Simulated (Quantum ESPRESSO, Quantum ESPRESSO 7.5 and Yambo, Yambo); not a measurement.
## How the form of the self-energy moves the gap of BP (honeycomb monolayer)

Aim: compare treatments of exchange, screening and correlation for the gap of BP (honeycomb monolayer).

Program: Quantum ESPRESSO 7.5 and Yambo 5.3.0. Level of theory: PBE and many-body steps on it, plane waves. Results are calculated unless marked as measured.

## Step 1: Set-up

The cell holds 2 atoms: 1 B and 1 P. Cell: a = 3.213 Å, b = 3.213 Å, c = 14.000 Å, α = 90.0°, β = 90.0°, γ = 120.0°. Vacuum lies along c.

The structure was relaxed with PBE. The runs that relaxed it are not among those shown.

## Step 2: Empty states on the mesh, 12×12×1 mesh, 170 bands

This step: Quantum ESPRESSO 7.5; DFT, PBE, plane waves, norm-conserving pseudopotentials.

The sums over transitions need many empty states on a uniform mesh; this step solves for them.

Input file pw.in:

```
&control
  calculation = 'nscf'
  prefix = 'x'
  outdir = 'o'
  pseudo_dir = 'pseudo'
/
&system
  ibrav = 0
  nat = 2
  ntyp = 2
  ecutwfc = 68.0
  nbnd = 170
  force_symmorphic = .true.
/
&electrons
  conv_thr = 1e-9
  electron_maxstep = 80
  diago_full_acc = .true.
  diago_thr_init = 5e-6
/
ATOMIC_SPECIES
  B 10.81 B.upf
  P 30.974 P.upf
CELL_PARAMETERS angstrom
  3.2129855102 -0.0000000000 0.0000000000
  -1.6064927551 2.7825270738 0.0000000000
  0.0000000000 0.0000000000 14.0000000000
ATOMIC_POSITIONS crystal
  B 0.3333333333 0.6666666667 0.5000000000
  P 0.6666666667 0.3333333333 0.5000000000
K_POINTS automatic
  12 12 1 0 0 0
```

The run is started by

```console
> OMP_NUM_THREADS=1 mpirun -n 4 pw.x -nk 4 -in pw.in > pw.out
```

Output:

```text
Program PWSCF v.7.5 starts

     This program is part of the open-source Quantum ESPRESSO suite
     for quantum simulation of materials; please cite
         "P. Giannozzi et al., J. Phys.:Condens. Matter 21 395502 (2009);
         "P. Giannozzi et al., J. Phys.:Condens. Matter 29 465901 (2017);
         "P. Giannozzi et al., J. Chem. Phys. 152 154105 (2020);
     in publications or presentations arising from this work. More details at

     Atomic positions and unit cell read from directory:
     o/x.save/

     Message from routine setup:
[...]
k = 0.0000 0.1925 0.0000 (  7968 PWs)   bands (ev):

[...]
34.5393  35.2518  35.7065  35.8499  36.7929  36.8315  37.7640  38.5650
     [... 10 further rows ...]
    67.0693  67.1713  67.4561  67.8420  68.2705  68.2724  68.6397  69.0926
    69.1103  69.1436

          k = 0.0000 0.2887 0.0000 (  8002 PWs)   bands (ev):

     [... further k-points ...]

     highest occupied, lowest unoccupied level (ev):    -2.4907   -1.5921

     XML data file, pseudopotentials, collected wavefunctions

=------------------------------------------------------------------------------=
   JOB DONE.
=------------------------------------------------------------------------------=
```

It took 57 s on 4 MPI ranks of Arm Neoverse V1, shared host; peak memory 0.68 GiB; 3.8 min of CPU time.

This step gave:

```yaml
gap: 0.8986 eV
k_of_the_valence_top: 0.3333, 0.3333, 0
k_of_the_conduction_bottom: 0.3333, 0.3333, 0
least_direct_gap: 0.8986 eV
k_points_computed: 19
lowest_point_of_the_top_converged_band_above_the_valence_top: 68.7837 eV
```

On this mesh the gap is 0.899 eV.

The density comes from a self-consistent run that is not shown.

## Step 3: Conversion and set-up

This step: Yambo 5.3.0; conversion and set-up on PBE, plane waves, norm-conserving pseudopotentials.

The states are converted to the many-body program's format and the q mesh is built.

The run is started by

```console
> (cd o/x.save; p2y > p2y.log; mv SAVE ../..); yambo > setup.log
```

Output:

```text
 Yambo, version 5.3.0

 [02] CORE Variables Setup
 =========================

  [02.01] Unit cells
  ==================

  Cell kind             :  HCP
  Atoms in the cell     :  B  P
  number of B  atoms    :  1
  number of P  atoms    :  1

  List of atomic masses
  Mass of B     :  10.81000
  Mass of P     :  30.97400

  List of atomic coordinates    : [cc]
  B1       : -0.30358E-09   3.5055       13.228      order 1
  P1       :   3.03583   1.75274  13.22808  order 2

  Alat factors          :   6.07166   5.25821  26.45617 [a.u.]
  Direct lattice volume :  844.6423 [a.u.]
[...]
rlu = crystal or reduced units; cc = cartesian coordinates; iku = interal k-units

 Q [ 1]         [rlu]:  0.000000  0.000000  0.000000
 Q [ 2]         [rlu]: -0.62780E-18  0.83333E-01   0.0000
 Q [ 3]         [rlu]: -0.12556E-17  0.16667       0.0000
[...]
Q [ 8]         [rlu]:  0.083333  0.083333  0.000000
 Q [ 9]         [rlu]:  0.083333  0.166667  0.000000
 Q [10]         [rlu]:  0.083333  0.250000  0.000000
     [... 7 further rows ...]
 Q [18]         [rlu]:  0.250000  0.333333  0.000000
 Q [19]         [rlu]:  0.333333  0.333333  0.000000

  [03.01] X indexes
  =================

   [03.01.01] Sigma indexes
   ========================

 [06] Game Over & Game summary
```

## Step 4: G0W0, Godby-Needs plasmon pole

Now the one-shot GW correction: screening in the RPA, then the self-energy of the levels asked for.

This step: G0W0 on PBE, plane waves, norm-conserving pseudopotentials.

Input file gw2.in:

```
HF_and_locXC
gw0
dyson
ppa
em1d
rim_cut
rim_w
RandQpts= 3000000
RandGvec= 100 RL
CUTGeo= "slab z"
RandGvecW= 9 RL
EXXRLvcs= 68 Ry
VXCRLvcs= 272 Ry
Chimod= "HARTREE"
% BndsRnXp
 1 | 81 |
%
NGsBlkXp= 9.5 Ry
% LongDrXp
 1 | 1 | 0 |
%
% GbndRnge
 1 | 81 |
%
DysSolver= "n"
ExtendOut
PPAPntXp= 27.21138 eV
% QPkrange
 19 | 19 | 3 | 6 |
 1 | 1 | 3 | 6 |
%
```

The run is started by

```console
> OMP_NUM_THREADS=1 mpirun -n 4 yambo -F gw2.in -J gw2 -C gw2 > gw2.log
```

Output:

```text
 Yambo, version 5.3.0

 [02] CORE Variables Setup
 =========================

  [... cell, symmetries and grids as in the set-up ...]

  [02.05] Energies & Occupations
  ==============================

  [X] === General ===
  [X] Electronic Temperature                        :  0.000000  0.000000 [eV K]
  [X] Bosonic    Temperature                        :  0.000000  0.000000 [eV K]
  [X] Finite Temperature mode                       : no
  [X] El. density                                   :  0.63917E+23 [cm-3]
  [X] Fermi Level                                   : -2.490659 [eV]

  [X] === Gaps and Widths ===
  [X] Conduction Band Min                           :  0.898579 [eV]
  [X] Valence Band Max                              :  0.000000 [eV]
  [X] Filled Bands                                  :   4
  [X] Empty Bands                                   :    5  170
  [X] Direct Gap                                    :  0.898579 [eV]
  [X] Direct Gap localized at k                     :  19
  [X] Indirect Gap                                  :  0.898579 [eV]
  [X] Indirect Gap between kpts                     :  19  19
  [X] Last valence band width                       :  2.917401 [eV]
  [X] 1st conduction band width                     :  3.651641 [eV]

 [03] Transferred momenta grid and indexing
 ==========================================

 IBZ Q-points                                      :  19
 BZ  Q-points                                      :  144

 K/Q-points units:
 rlu = crystal or reduced units; cc = cartesian coordinates; iku = interal k-units

 Q [ 1]         [rlu]:  0.000000  0.000000  0.000000
 Q [ 2]         [rlu]: -0.62780E-18  0.83333E-01   0.0000
 Q [ 3]         [rlu]: -0.12556E-17  0.16667       0.0000
 Q [ 4]         [rlu]: -0.18834E-17  0.25000       0.0000
 Q [ 5]         [rlu]: -0.25112E-17  0.33333       0.0000
 Q [ 6]         [rlu]: -0.31390E-17  0.41667       0.0000
 Q [ 7]         [rlu]:  0.37668E-17 -0.50000       0.0000
 Q [ 8]         [rlu]:  0.083333  0.083333  0.000000
 Q [ 9]         [rlu]:  0.083333  0.166667  0.000000
 Q [10]         [rlu]:  0.083333  0.250000  0.000000
     [... 7 further rows ...]
 Q [18]         [rlu]:  0.250000  0.333333  0.000000
 Q [19]         [rlu]:  0.333333  0.333333  0.000000

 [04] Coloumb potential Random Integration (RIM)
 ===============================================

 Performing RIM of v_slab

  [04.01] RIM initialization
  ==========================

  * Diagonal components only detected *

  8 x (sBL volume)        :  0.016315 [a.u.]
  sBZ random points       :  3000000
  Points outside the sBZ  :  24001124
  RL volume               :  0.293675 [a.u.]
  Integrated volume       :  0.293661 [a.u.]

  [04.02] RIM integrals
  =====================

  Gamma point sphere radius             :  0.023381 [a.u.]
  Points outside the sphere             :  2398760
  [Int_sBZ(q=0) 1/q^2]*(Vol_sBZ)^(-1/3) =:  6.912708
                                 should be <:  7.795600

  Summary of Coulomb integrals for non-metallic bands |Q|[au] RIM/Bare

  Q [1] 0.100000E-4 0.886745 * Q [2] 0.099577 0.785437
  Q [8] 0.172473 0.925976 * Q [3] 0.199155 0.951578
  Q [9] 0.263457 0.985185 * Q [4] 0.298732 0.993833
  Q [13] 0.344946 0.999913 * Q [10] 0.359031 1.000986
  Q [5] 0.398309 1.002882 * Q [14] 0.434047 1.003669
  Q [11] 0.456321 1.003866 * Q [6] 0.497887 1.003917
  Q [17] 0.517419 1.003867 * Q [15] 0.526914 1.003811
  Q [12] 0.554423 1.003640 * Q [7] 0.597464 1.003522
  Q [18] 0.605705 1.003277 * Q [16] 0.621860 1.003148
  Q [19] 0.689892 1.002667
  Non-periodic chartesian directions : none
  Optical renormalization            :  26.45617 [au]
  Polarizability dimension           : length

 [05] Coloumb potential CutOffslab
 =================================

 Cut directionsZ
 Slab Cutoff:Z
 Symmetry test passed : yes

 [06] Dipoles
 ============

  [06.01] Setup: observables and procedures
  =========================================

 [07] Dynamic Dielectric Matrix (PPA)
 ====================================

[...]
<3|nlXC|3> = -16.45009 -0.11291E-16 <3|lXC|3> = -12.01368  0.27099E-30
 <4|nlXC|4> = -11.73466  0.39986E-17 <4|lXC|4> = -10.93654  0.35403E-16
 <5|nlXC|5> = -7.450331 -0.11739E-17 <5|lXC|5> = -10.58602  0.47204E-16
 <6|nlXC|6> = -3.305105  0.33346E-18 <6|lXC|6> = -7.644392 -0.94408E-16

  [08.01] Hartree-Fock occupations report
  =======================================

  [Hartree-Fock] === General ===
  [Hartree-Fock] Electronic Temperature             :  0.000000  0.000000 [eV K]
  [Hartree-Fock] Bosonic    Temperature             :  0.000000  0.000000 [eV K]
  [Hartree-Fock] Finite Temperature mode            : no
  [Hartree-Fock] El. density                        :  0.63917E+23 [cm-3]
  [Hartree-Fock] Fermi Level                        : -2.490659 [eV]

  [Hartree-Fock] === Gaps and Widths ===
  [Hartree-Fock] Conduction Band Min                :  1.352790 [eV]
  [Hartree-Fock] Valence Band Max                   : -0.491525 [eV]
  [Hartree-Fock] Filled Bands                       :   4
  [Hartree-Fock] Empty Bands                        :    5  170
  [Hartree-Fock] Direct Gap                         :  1.844315 [eV]
  [Hartree-Fock] Direct Gap localized at k          :  18
  [Hartree-Fock] Indirect Gap                       :  1.844315 [eV]
  [Hartree-Fock] Indirect Gap between kpts          :  18  18
  [Hartree-Fock] Last valence band width            :  3.864710 [eV]
  [Hartree-Fock] 1st conduction band width          :  4.911260 [eV]

 [09] Dyson equation: Newton solver
 ==================================

  [09.01] RIM-W interpolation
  ===========================

  [WARNING] RIM-W works only for 2D semiconductors with slab cutoff
  Found compatible q grid: 2D
  q_min[ 1 ]:  0.83333E-01  0.73391E-12   0.0000     [rlu]
   0.083333  0.041667  0.000000 [iku]
  q_min[ 2 ]:  0.62780E-18  0.83333E-01   0.0000     [rlu]
   0.62780E-18  0.83333E-01   0.0000     [iku]
  G-vectors :   9
  G-vectors loaded:   63
  Number of interpolated frequencies:  2

  Evaluating coefficients q = 0
  Evaluating coefficients q = 0

  [09.02] RIM-W integrals
  =======================

  8 x (sBL volume)        :  0.016315 [a.u.]
  sBZ random points       :  3000000
  Points outside the sBZ  :  24001124
  RL volume               :  0.293675 [a.u.]
  Integrated volume       :  0.293661 [a.u.]

  [09.03] RIM integrals
  =====================

  Comparison between head Wc = W - v averages: < Wc > [au] RIM-W/RIM

   < -Wc [Q = 1] > 0.194993E-1 0.292219E-4 * < -Wc [Q = 2] > 0.004502 0.004433
   < -Wc [Q = 3] > 0.001052 0.001038 * < -Wc [Q = 4] > 0.385822E-3 0.382135E-3
   < -Wc [Q = 5] > 0.179865E-3 0.178712E-3 * < -Wc [Q = 6] > 0.973830E-4 0.969364E-4
   < -Wc [Q = 7] > 0.582065E-4 0.579974E-4 * < -Wc [Q = 8] > 0.001462 0.001439
   < -Wc [Q = 9] > 0.529887E-3 0.523897E-3 * < -Wc [Q = 10] > 0.237071E-3 0.235311E-3
   < -Wc [Q = 11] > 0.123911E-3 0.123287E-3 * < -Wc [Q = 12] > 0.720611E-4 0.717923E-4
   < -Wc [Q = 13] > 0.262510E-3 0.260320E-3 * < -Wc [Q = 14] > 0.141492E-3 0.140689E-3
   < -Wc [Q = 15] > 0.830903E-4 0.827680E-4 * < -Wc [Q = 16] > 0.521651E-4 0.520199E-4
   < -Wc [Q = 17] > 0.871932E-4 0.868237E-4 * < -Wc [Q = 18] > 0.562307E-4 0.560675E-4
   < -Wc [Q = 19] > 0.388686E-4 0.387883E-4

  Comparison between head Wc = W - v averages: < Wc > [au] RIM-W/RIM

   < -Wc [G = 1,G`=0] > 0.194993E-1 0.292219E-4 * < -Wc [G = 2,G`=0] >-0.776078E-3  0.00000
   < -Wc [G = 3,G`=0] >-0.776078E-3  0.00000 * < -Wc [G = 4,G`=0] > 0.320197E-4  0.00000
   < -Wc [G = 5,G`=0] > 0.320197E-4  0.00000 * < -Wc [G = 6,G`=0] >-0.131354E-4  0.00000
   < -Wc [G = 7,G`=0] >-0.131354E-4  0.00000 * < -Wc [G = 8,G`=0] >-0.213310E-5  0.00000
   < -Wc [G = 9,G`=0] >-0.213310E-5  0.00000

 [10] G0W0 (W PPA)
 =================

 [  GW  ] Bands range     :    1   81
 [GW/PPA] G damping       :  0.100000 [eV]

 QP @ state[ 1 ] K range:  1  1
 QP @ state[ 1 ] b range:   3   6
 QP @ state[ 2 ] K range:  19  19
 QP @ state[ 2 ] b range:   3   6

  Sc/G bands                                       :    1   81
  Sc/G damping                                     :  0.100000 ev
  Sc bands terminator                              : no
  Sx RL components                                 :   7923

  QP @ state[ 1 ] K range                          :  1  1
  QP @ state[ 1 ] b range                          :   3   6
  QP @ state[ 2 ] K range                          :  19  19
  QP @ state[ 2 ] b range                          :   3   6
  GF energies kind                                 : Perdew, Burke & Ernzerhof(X)+Perdew, Burke & Ernzerhof(C)
  GF WF`s kind                                     : Perdew, Burke & Ernzerhof(X)+Perdew, Burke & Ernzerhof(C)
  Xs energies kind                                 : Perdew, Burke & Ernzerhof(X)+Perdew, Burke & Ernzerhof(C)
  Xs WF`s kind                                     : Perdew, Burke & Ernzerhof(X)+Perdew, Burke & Ernzerhof(C)

 [14] Game Over & Game summary
```

This step gave:

- G0W0 gap on the points computed: 1.929 eV
- starting gap on the mesh: 0.8986 eV
- k of the valence top: 0.3333, 0.3333, 0
- k of the conduction bottom: 0.3333, 0.3333, 0
- least direct G0W0 gap on the computed points: 1.929 eV
- Z at the valence top: 0.7328
- Z at the conduction bottom: 0.7348

The gap on the mesh goes from 0.90 eV to 1.93 eV, a correction of +1.03 eV.

(Part 1 of 2 ends here.)

[Paths, hosts, dates, memory and timing lines, banners, echoed tables and standing remarks are left out of the program output.]

[Logs are printed without paths, hosts, clocks, repeated set-up lines and the standing remarks that a program may print on its own settings, such as how far it seeks lower states.]

[Runs of the session that timed out or met a known fault of the program may be left out.]

[Hosts, paths, dates, database ids (printed as entryN), source tags and the programs' standing remarks are cut or masked in the printed files.]
